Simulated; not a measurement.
# Band gap of ZrSe3 (P2_1/m) from density functionals to GW

What gap does each level of theory give for ZrSe3 (P2_1/m), and in what time?

Calculated with an electronic-structure code; density functionals, hybrids and G0W0, plane waves, PAW.

## 1. Starting point

The structure is monoclinic, space group P2_1/m (No. 11). Conventional cell: a = 5.411 Å, b = 3.749 Å, c = 9.444 Å, α = 90.00°, β = 97.48°, γ = 90.00°. Zr has 8 Se at 2.72 to 2.87 Å nearest. Nearest to Se lie 4 Zr at 2.72 to 2.87 Å. Se has 1 Se at 2.34 Å and 2 Zr at 2.73 Å nearest. Nearest to Se lie 1 Se at 2.34 Å and 2 Zr at 2.74 Å. Farther neighbours and most contacts between anions are not listed.

The cell and positions come from the Crystallography Open Database and are kept as given unless a step says otherwise. The default PAW set here is soft_2. Its files were made with PBE.

## 2. LDA on the 4×6×4 mesh

This step: DFT, LDA, plane waves, PAW.

Contents of input.yaml:

```yaml
crystal:
  lattice:
    - [5.4109, 0.0, 0.0]
    - [0.0, 3.7488, 0.0]
    - [-1.2294209091, 0.0, 9.3636349901]
  atoms:
    - { symbol: Zr, position: [0.285, 0.25, 0.656] }
    - { symbol: Zr, position: [0.715, 0.75, 0.344] }
    - { symbol: Se, position: [0.762, 0.25, 0.554] }
    - { symbol: Se, position: [0.238, 0.75, 0.446] }
    - { symbol: Se, position: [0.456, 0.25, 0.174] }
    - { symbol: Se, position: [0.544, 0.75, 0.826] }
    - { symbol: Se, position: [0.888, 0.25, 0.169] }
    - { symbol: Se, position: [0.112, 0.75, 0.831] }
kpoints:
  mp_grid: { grid: [4, 6, 4] }
  band_path:
    path:
      - [0.0, 0.0, 0.0]
      - [0.0, 0.5, 0.0]
      - [0.0, 0.5, 0.5]
      - [0.0, 0.0, 0.5]
      - [-0.5, 0.0, 0.5]
      - [-0.5, 0.5, 0.5]
      - [-0.5, 0.5, 0.0]
      - [-0.5, 0.0, 0.0]
      - [-0.1, 0.0, 0.0]
    npoints: 1
hamiltonian:
  xc: lda
scf:
  occupations: { method: fixed }
  n_extra_bands: 6
output:
  eigenvalues: true
  forces: true
  stress: true
```

Command:

```sh
$ dft run input.yaml --threads 3 --pin off --max-ram 92160MiB --backend cuda --events-out ev --progress --plain --runs-dir out --devices 1 --max-vram 13GiB
```

Numbers of over 12 decimals in the logs are rounded to 6 here.

The log of the run:

```text
scf.n_extra_bands = 6 over 60 filled bands (N_el = 120.0): the run solves 66 bands
GPUs: using 1 of 1 available (devices: 1).
Engine: dft, x86_64-unknown-linux-gnu
Pseudopotentials: kind: paw
Pseudopotential: Zr, paw, valence charge 12, recommended cutoff 420 eV (normal), Zr.paw
Pseudopotential: Se, paw, valence charge 16, recommended cutoff 420 eV (normal), Se.paw
Functional definition: SPW92
  exchange = slater_x
  correlation = pw_c
device memory: the entry about to start is reckoned to put 4.7 GiB on a device that reports 62.8 GiB free (of which the cap on the GPU budget leaves the run 13.0 GiB)
GPU FFT provider: cuFFT
GPU libraries: cuBLAS 13.8.2, cuFFT 12.4.0, cuSOLVER 12.3.4
Crystal: 8 atoms, lattice volume = 189.936 Å³
Basis set: ecut = 420 eV, 3689 PW (Γ)
Bands: 66, of which v1, the nominal top of the filled ones, is band 60 counted from 1 (59 counted from 0)
Symmetry: 4 space group operations
Space group: P21/m (ITA 11), of the structure as read, at distance tolerance 5.7e-5 Å
k-points: 40 of 96
Non-local potential: Zr, projectors of the file, l = 0: 3, l = 1: 2, l = 2: 2, l = 3: 2
Non-local potential: Se, projectors of the file, l = 0: 2, l = 1: 2, l = 2: 3, l = 3: 1
PAW form: soft (Blöchl's): semilocal exchange-correlation on the pseudo side does not see the compensation charge
PAW frozen core: Zr, regenerated for the run's functional, and the local potential with it (the file was generated under x = pbe(κ = 0.804, μ = 0.219515), c = pbe(β = 0.066725))
PAW frozen core: Se, regenerated for the run's functional, and the local potential with it (the file was generated under x = pbe(κ = 0.804, μ = 0.219515), c = pbe(β = 0.066725))
PAW one-centre angular grid: Zr, 590 points (default); XC on 64 Gauss nodes
PAW one-centre angular grid: Se, 590 points (default); XC on 64 Gauss nodes
Initial density: superposition of atomic densities (neutral atoms: chi_scale 0, normalization atom), corrected by the library's trained network
Initial wavefunctions: pseudopotential atomic-orbital guess
GPU buffer pool allocated for 69120 grid points (all kernels)
GPU transforms: local potential and band sums: pruned to the plane-wave sphere, on 40×25×64
Functional: x = slater, c = lda
SCF iter   1: F=—  HF=-40463.183001 eV  |F-HF|=—  |Δ(HF+E_count)|=         —  Δρ=5.84e-3  dr2=8.28e-2  ethr=1.77e-3  ⟨swp⟩=4.4  Hψ=9632  notcnv=0  defer=112
preconditioner: auto → Resta (q_TF=auto, 2.527 Å⁻¹)  ε∞=6.5  [insulator: Δε(μ)=0.401 eV  Ē_g=7.629 eV  n_scr=52 (ndim 8)  ℏωp=17.9 eV  f_vac=0.061  ε∞_Penn≈6.5]
SCF iter   2: F=—  HF=-40463.172636 eV  |F-HF|=—  |Δ(HF+E_count)|=   1.04e-2  Δρ=3.19e-3  dr2=1.09e-2  ethr=6.90e-5  ⟨swp⟩=2.0  Hψ=3314  notcnv=0  defer=158
SCF iter   3: F=—  HF=-40463.171805 eV  |F-HF|=—  |Δ(HF+E_count)|=   8.31e-4  Δρ=1.03e-3  dr2=1.76e-3  ethr=9.07e-6  ⟨swp⟩=2.0  Hψ=3408  notcnv=0  defer=160
SCF iter   4: F=—  HF=-40463.171690 eV  |F-HF|=—  |Δ(HF+E_count)|=   1.15e-4  Δρ=2.16e-4  dr2=1.13e-4  ethr=1.46e-6  ⟨swp⟩=2.5  Hψ=4975  notcnv=0  defer=160
SCF iter   5: F=—  HF=-40463.171610 eV  |F-HF|=—  |Δ(HF+E_count)|=   8.03e-5  Δρ=5.74e-5  dr2=1.19e-5  ethr=9.44e-8  ⟨swp⟩=2.7  Hψ=4924  notcnv=0  defer=68
SCF iter   6: F=—  HF=-40463.171716 eV  |F-HF|=—  |Δ(HF+E_count)|=   1.07e-4  Δρ=2.03e-5  dr2=1.50e-6  ethr=9.93e-9  ⟨swp⟩=2.0  Hψ=4114  notcnv=0  defer=68
SCF iter   7: F=—  HF=-40463.171716 eV  |F-HF|=—  |Δ(HF+E_count)|=   1.04e-7  Δρ=7.71e-6  dr2=2.16e-7  ethr=1.25e-9  ⟨swp⟩=2.0  Hψ=4092  notcnv=0  defer=68
SCF iter   8: F=-40463.171716 eV  HF=-40463.171716 eV  |F-HF|=1.69e-8  |Δ(HF+E_count)|=   4.03e-8  Δρ=2.90e-6  dr2=2.71e-8  ethr=8.33e-11  ⟨swp⟩=9.6  Hψ=12353  notcnv=0
SCF 1 converged in 8 iterations: F = -40463.171716 eV  dr2 = 2.71e-8
[...]
device memory: the entry about to start is reckoned to put 3.3 GiB on a device that reports 62.3 GiB free (of which the cap on the GPU budget leaves the run 13.0 GiB)
NSCF: frozen V_eff on 9 k-points
SCF converged after 8 iterations
Free energy (F): -40463.171716 eV
Harris-Foulkes:  -40463.171716 eV  (|F-HF|=1.69e-8)
Internal energy: -40463.171716 eV  (E = F + TS)
E sigma→0 (E₀):  -40463.171716 eV
Fermi energy:    9.311110 eV
--- Per-component energies (eV) ---
  E_band       = -2498.507425
  E_kinetic    = 1384.154556
  E_local      = -16476.678556  (includes V_loc(G=0)·N_el)
  E_nonlocal   = -3367.941252
  E_hartree    = 7912.108755
  E_xc         = -945.851662
  E_vxc        = -976.476770  (∫ρ·V_xc dr)
  E_paw        = -16659.594269  (= ΣΔE_a)
  E_vpaw       = 1114.214299  (= ΣTr[D̂ρ^β])
  E_aug_tail   = -0.003622  (compensation charges beyond the density's cutoff)
  E_ewald      = -12323.410640
  E_core_change = 14.044975  (= ΣΔE_core)
  E_smearing   = -0.000000  (= −TS)
  E_closure    = -0.000000  (closes the sum)
  Σ components = -40463.171716   (vs F -40463.171716, Δ=0.00e0)
--- Forces (eV/Å), atoms counted from 1 ---
  atom   1  Zr     0.00964373    -0.00000000     0.12017727
  atom   2  Zr    -0.00964373     0.00000000    -0.12017727
  atom   3  Se     0.02677313    -0.00000000     0.07938921
  atom   4  Se    -0.02677313     0.00000000    -0.07938921
  atom   5  Se    -0.09847241    -0.00000000     0.16511105
  atom   6  Se     0.09847241     0.00000000    -0.16511105
  atom   7  Se     0.11333133    -0.00000000     0.16487247
  atom   8  Se    -0.11333133     0.00000000    -0.16487247
  max |Σ_I F_I| component: 2.78e-17 eV/Å
--- Stress (GPa, compression-positive) ---
       -2.246926      -0.000000      -0.019654
       -0.000000      -2.745847       0.000000
       -0.019654       0.000000      -2.127338
  P = ⅓ Tr σ = -2.3734 GPa (-23.734 kbar)
--- Band table (eV; the first three rows and the last of 40) ---
  k-point 0: bands = [... 56 lower, 8.6299, 8.7359, 9.1926, 9.3111, 9.9580, 10.3269, 11.9546, 12.1432, ... 2 higher]
  k-point 1: bands = [... 56 lower, 8.6218, 8.7304, 9.1763, 9.2634, 9.8440, 10.4416, 11.9730, 12.1043, ... 2 higher]
  k-point 2: bands = [... 56 lower, 8.6273, 8.7239, 9.1638, 9.2150, 9.8003, 10.4934, 11.9632, 12.1124, ... 2 higher]
  k-point 39: bands = [... 56 lower, 7.6452, 7.6452, 7.8944, 7.8944, 9.8633, 9.8633, 11.8289, 11.8289, ... 2 higher]
```

Elapsed: 12 s, on 1 × NVIDIA H100 80GB HBM3 (shared by 6 runs) with 3 threads of AMD EPYC 7R13 (Zen 3), shared host; peak memory 0.98 GiB; 25 s of CPU time.

This step gave:

| Quantity | Value |
| --- | --- |
| pressure | -2.373 GPa |
| gap | 0.2851 eV |
| valence top at | k = (-0.100, 0.000, 0.000) |
| conduction bottom at | k = (-0.500, 0.167, 0.000) |
| least direct gap | 0.5805 eV |

Over mesh and listed points the gap is 0.285 eV, from k = (-0.100, 0.000, 0.000) to k = (-0.500, 0.167, 0.000). The least direct gap found is 0.581 eV, at k = (0.000, 0.000, 0.250). On the 4×6×4 mesh alone the same run gives 0.291 eV, so that mesh misses an edge of LDA: 0.291 − 0.285 = +0.006 eV.

## 3. r2SCAN on the 4×6×4 mesh

Levels along a band path and on the mesh show where this functional puts the band edges.

This step: DFT, r2SCAN, plane waves, PAW.

Edit input.yaml of step 2 so:

```diff
@@ -22,12 +22,14 @@
       - [0.0, 0.0, 0.5]
+      - [0.0, 0.0, 0.0]
       - [-0.5, 0.0, 0.5]
       - [-0.5, 0.5, 0.5]
+      - [0.0, 0.5, 0.0]
       - [-0.5, 0.5, 0.0]
       - [-0.5, 0.0, 0.0]
-      - [-0.1, 0.0, 0.0]
-    npoints: 1
+      - [0.0, 0.0, 0.0]
+    npoints: 10
 hamiltonian:
-  xc: lda
+  xc: r2scan
 scf:
-  occupations: { method: fixed }
+  occupations: { method: fermi_dirac, width: 0.02 }
   n_extra_bands: 6
@@ -37 +39,5 @@
   stress: true
+  write_density: true
+  write_potential: true
+  elf: true
+  volumetric_format: npy
```

The log of the run:

```text
[...]
GPUs: using 1 of 1 available (devices: 1).
[...]
GPU FFT provider: cuFFT
GPU libraries: cuBLAS 13.8.2, cuFFT 12.4.0, cuSOLVER 12.3.4
Crystal: 8 atoms, lattice volume = 189.936 Å³
Basis set: ecut = 500 eV, 4769 PW (Γ), exchange–correlation on 160×120×288 points (64 copies of the dense FFT grid, shifted against one another)
Bands: 66, of which v1, the nominal top of the filled ones, is band 60 counted from 1 (59 counted from 0)
Symmetry: 4 space group operations
[...]
k-points: 40 of 96
[...]
GPU buffer pool allocated for 86400 grid points (all kernels)
GPU transforms: local potential: pruned to the plane-wave sphere, on 40×27×72; band sums: pruned to the plane-wave sphere, on 40×30×72
[...]
atom   3  Se     0.03667649    -0.00000000     0.11849655
  atom   4  Se    -0.03667649     0.00000000    -0.11849655
  atom   5  Se     0.00240637     0.00000000    -0.08506209
  atom   6  Se    -0.00240637    -0.00000000     0.08506209
  atom   7  Se     0.00914643     0.00000000    -0.10143219
  atom   8  Se    -0.00914643    -0.00000000     0.10143219
  max |Σ_I F_I| component: 6.94e-18 eV/Å
--- Stress (GPa, compression-positive) ---
        2.380048      -0.000000      -0.039721
       -0.000000       2.330263      -0.000000
       -0.039721      -0.000000       2.415520
  P = ⅓ Tr σ = 2.3753 GPa (23.753 kbar)
--- Band table (eV; the first three rows and the last of 40) ---
  k-point 0: bands = [... 56 lower, 8.6659, 8.7709, 9.2455, 9.3131, 10.4017, 10.7870, 12.3408, 12.6091, ... 2 higher]
  k-point 1: bands = [... 56 lower, 8.6678, 8.7651, 9.2284, 9.2674, 10.3092, 10.8963, 12.3484, 12.5879, ... 2 higher]
  k-point 2: bands = [... 56 lower, 8.6737, 8.7584, 9.2162, 9.2209, 10.2665, 10.9562, 12.3422, 12.5951, ... 2 higher]
  k-point 39: bands = [... 56 lower, 7.6450, 7.6450, 7.9290, 7.9290, 10.2480, 10.2480, 12.2484, 12.2484, ... 2 higher]
[key lines of the parts left out:]
SCF converged after 8 iterations
Free energy (F): -41268.628827 eV
Fermi energy:    9.629217 eV
```

The job ended after 28 s (1 × NVIDIA H100 80GB HBM3 (shared by 6 runs) with 3 threads; peak memory 1.5 GiB).

This step gave:

```yaml
pressure: 2.375 GPa
filled_bands: 60
gap: 0.6335 eV
valence_top_at: k = (-0.100, 0.000, 0.000)
conduction_bottom_at: Y_2
least_direct_gap: 0.9285 eV
```

Over mesh and path the gap is 0.633 eV, from k = (-0.100, 0.000, 0.000) to k = (-0.500, 0.000, 0.000). The least direct gap found is 0.929 eV, at k = (-0.500, 0.000, 0.000). r2SCAN against LDA: 0.633 − 0.285 = +0.348 eV. The runs also differ in plane-wave cutoff (420 eV and 500 eV) and occupations, and the conduction bottom lies at another k point, so how much of this comes from the functional alone is not known.

## 4. r2SCAN+SOC on the 4×6×4 mesh

This run has two-component orbitals with spin-orbit coupling.

This step: DFT, r2SCAN with spin-orbit coupling, plane waves, PAW.

input.yaml, the sections that differ from step 3:

```yaml
kpoints:
  mp_grid: { grid: [4, 6, 4] }
  band_path:
    path:
      - [0.0, 0.0, 0.0]
      - [0.0, 0.5, 0.0]
      - [0.0, 0.5, 0.5]
      - [0.0, 0.0, 0.5]
      - [-0.5, 0.0, 0.5]
      - [-0.5, 0.5, 0.5]
      - [-0.5, 0.5, 0.0]
      - [-0.5, 0.0, 0.0]
      - [-0.1, 0.0, 0.0]
    npoints: 1
scf:
  occupations: { method: fermi_dirac, width: 0.02 }
  n_extra_bands: 12
magnetization:
  noncollinear: true
  spin_orbit: true
output:
  eigenvalues: true
  forces: true
  stress: true
# crystal, hamiltonian: as in step 3
```

The log of the run:

```text
[...]
GPUs: using 1 of 1 available (devices: 1).
[...]
non-collinear run that drives no moment, with spin-orbit: no starting moment large enough to seed its density (crystal.atoms[].spin), no starting occupations that ask for one, no magnetisation constraint and no magnetic field, so the semilocal B_xc is pinned to zero
[...]
k-point 1: bands = [... 116 lower, 9.1612, 9.1612, 9.3619, 9.3619, 10.3107, 10.3107, 10.8967, 10.8967, ... 8 higher]
  k-point 2: bands = [... 116 lower, 9.1227, 9.1227, 9.3307, 9.3307, 10.2687, 10.2687, 10.9564, 10.9564, ... 8 higher]
  k-point 39: bands = [... 116 lower, 7.9392, 7.9392, 7.9392, 7.9392, 10.2507, 10.2507, 10.2507, 10.2507, ... 8 higher]
[key lines of the parts left out:]
SCF converged after 14 iterations
Magnetization: |M| = 0.0000 μB,  M = (+0.0000, +0.0000, +0.0000) μB
Free energy (F): -41238.878615 eV
Fermi energy:    9.674305 eV
P = ⅓ Tr σ = 2.3912 GPa (23.912 kbar)
```

Elapsed: 33 s, on 1 × NVIDIA H100 80GB HBM3 (shared by 6 runs) with 3 threads; peak memory 1.5 GiB.

This step gave:

- pressure: 2.391 GPa
- gap: 0.5641 eV
- valence top at: Γ
- conduction bottom at: Y_2
- least direct gap: 0.8832 eV

Over mesh and listed points the gap is 0.564 eV, from k = Γ to k = (-0.500, 0.000, 0.000). The least direct gap found is 0.883 eV, at k = (-0.500, 0.000, 0.000). r2SCAN+SOC against r2SCAN: 0.564 − 0.633 = −0.069 eV. Mesh, set of files and cutoff are the same, but the valence top lies at another k point, so this need not be the shift of one pair of states. The spin-orbit run sees mesh and listed points alone, so its gap is an upper bound: the coupling can move an edge off these points, and the change over the zone, its sign included where it is small, is not known.

## 5. HSE06 on the 4×4×2 mesh

HSE06 mixes in a quarter of exact exchange at short range.

This step: DFT, HSE06, plane waves, PAW.

Edit input.yaml of step 4 so:

```diff
@@ -15,3 +15,3 @@
 kpoints:
-  mp_grid: { grid: [4, 6, 4] }
+  mp_grid: { grid: [4, 4, 2] }
   band_path:
@@ -29,12 +29,11 @@
 hamiltonian:
-  xc: r2scan
+  xc: hse06
 scf:
-  occupations: { method: fermi_dirac, width: 0.02 }
-  n_extra_bands: 12
-magnetization:
-  noncollinear: true
-  spin_orbit: true
+  occupations: { method: fixed }
+  n_extra_bands: 6
 output:
   eigenvalues: true
-  forces: true
-  stress: true
+  write_density: true
+  write_potential: true
+  elf: true
+  volumetric_format: npy
```

The log of the run:

```text
[...]
GPUs: using 1 of 1 available (devices: 1).
[...]
davidson cushion auto → on  (no smearing: the cushion is to keep the highest requested band from converging to the state above it; pin scf.eigensolver.cushion to override)
[...]
GPU FFT provider: cuFFT
GPU libraries: cuBLAS 13.8.2, cuFFT 12.4.0, cuSOLVER 12.3.4
Crystal: 8 atoms, lattice volume = 189.936 Å³
Basis set: ecut = 420 eV, 3689 PW (Γ)
[...]
Fermi energy:    9.103526 eV
[...]
--- Band table (eV; the first three rows and the last of 18) ---
  k-point 0: bands = [... 56 lower, 8.4013, 8.4789, 9.0534, 9.1035, 10.5553, 11.0324, 12.6643, 12.9597, ... 2 higher]
  k-point 1: bands = [... 56 lower, 8.3781, 8.4653, 9.0088, 9.0222, 10.4286, 11.1884, 12.6685, 12.9417, ... 2 higher]
  k-point 2: bands = [... 56 lower, 7.7237, 7.8093, 7.9973, 8.1651, 11.8089, 12.0676, 12.7948, 12.8340, ... 2 higher]
  k-point 17: bands = [... 56 lower, 7.3298, 7.3298, 7.5852, 7.5852, 10.5162, 10.5162, 12.5140, 12.5140, ... 2 higher]
[key lines of the parts left out:]
Free energy (F): -41204.713386 eV
```

It took 50 s on 1 × NVIDIA H100 80GB HBM3 (shared by 6 runs) with 3 threads; peak memory 1.6 GiB; 86 s of CPU time.

Numbers from this step:

| Quantity | Value |
| --- | --- |
| gap | 1.056 eV |
| valence top at | k = (-0.100, 0.000, 0.000) |
| conduction bottom at | Y_2 |
| least direct gap | 1.403 eV |
| exact-exchange fraction | 0.25 |

Over mesh and listed points the gap is 1.056 eV, from k = (-0.100, 0.000, 0.000) to k = (-0.500, 0.000, 0.000). The least direct gap found is 1.403 eV, at k = (-0.500, 0.000, 0.000). On the 4×4×2 mesh alone the same run gives 1.059 eV, so that mesh misses an edge of HSE06: 1.059 − 1.056 = +0.003 eV. HSE06 against LDA: 1.056 − 0.285 = +0.771 eV. The runs also differ in mesh (4×6×4 and 4×4×2), and the conduction bottom lies at another k point, so how much of this comes from the functional alone is not known.

## 6. PBE0 on the 4×4×2 mesh

PBE0 mixes in a quarter of exact exchange at all distances.

This step: DFT, PBE0, plane waves, PAW.

Edit input.yaml of step 5 so:

```diff
@@ -29,3 +29,3 @@
 hamiltonian:
-  xc: hse06
+  xc: pbe0
 scf:
@@ -35,5 +35 @@
   eigenvalues: true
-  write_density: true
-  write_potential: true
-  elf: true
-  volumetric_format: npy
```

The log of the run:

```text
[...]
GPUs: using 1 of 1 available (devices: 1).
[...]
GPU FFT provider: cuFFT
GPU libraries: cuBLAS 13.8.2, cuFFT 12.4.0, cuSOLVER 12.3.4
Crystal: 8 atoms, lattice volume = 189.936 Å³
Basis set: ecut = 420 eV, 3689 PW (Γ)
Bands: 66, of which v1, the nominal top of the filled ones, is band 60 counted from 1 (59 counted from 0)
Symmetry: 4 space group operations
[...]
k-points: 18 of 32
[...]
Fermi energy:    8.759732 eV
[...]
--- Band table (eV; the first three rows and the last of 18) ---
  k-point 0: bands = [... 56 lower, 8.0545, 8.1149, 8.7198, 8.7597, 10.9014, 11.3804, 13.0281, 13.3287, ... 2 higher]
  k-point 1: bands = [... 56 lower, 8.0154, 8.1009, 8.6632, 8.6882, 10.7704, 11.5425, 13.0328, 13.3131, ... 2 higher]
  k-point 2: bands = [... 56 lower, 7.3563, 7.4365, 7.6248, 7.8111, 12.1703, 12.4296, 13.1642, 13.1884, ... 2 higher]
  k-point 17: bands = [... 56 lower, 6.9618, 6.9618, 7.2120, 7.2120, 10.8581, 10.8581, 12.8688, 12.8688, ... 2 higher]
[key lines of the parts left out:]
Free energy (F): -41203.758445 eV
```

Run time: 49 s. Hardware: 1 × NVIDIA H100 80GB HBM3 (shared by 6 runs) with 3 threads; peak memory 1.6 GiB; 76 s of CPU time.

This step gave:

```
gap                     : 1.722 eV
valence top at          : k = (-0.100, 0.000, 0.000)
conduction bottom at    : Y_2
least direct gap        : 2.077 eV
exact-exchange fraction : 0.25
```

Over mesh and listed points the gap is 1.722 eV, from k = (-0.100, 0.000, 0.000) to k = (-0.500, 0.000, 0.000). The least direct gap found is 2.077 eV, at k = (-0.500, 0.000, 0.000). On the 4×4×2 mesh alone the same run gives 1.726 eV, so that mesh misses an edge of PBE0: 1.726 − 1.722 = +0.004 eV. PBE0 against HSE06: 1.722 − 1.056 = +0.666 eV, with the same mesh, files and cutoff, and both edges at the same k points.

(Part 1 of 2 ends here.)

[Paths, hosts, dates, memory and timing lines, banners, echoed tables and standing remarks are left out of the program output.]

[Logs are printed without paths, hosts, clocks, repeated set-up lines and the standing remarks that a program may print on its own settings, such as how far it seeks lower states.]

[Runs of the session that timed out or met a known fault of the program may be left out.]

[Cells called generated may have been cut or substituted from an entry of the Crystallography Open Database or the Materials Project.]

[Hosts, paths, dates, database ids (printed as entryN), source tags and the programs' standing remarks are cut or masked in the printed files.]

[Where an RPA ε∞ is given, it is that of the G0W0 mesh and is not shown converged in it. Names of k-points follow the symmetry that the program found, which can be lower than the space group named. Band edges on a path are those of the sampled points; other points can move an edge, and change direct to indirect where valleys lie close.]

[Hybrid gaps are those of their k-mesh and are not shown converged in it.]
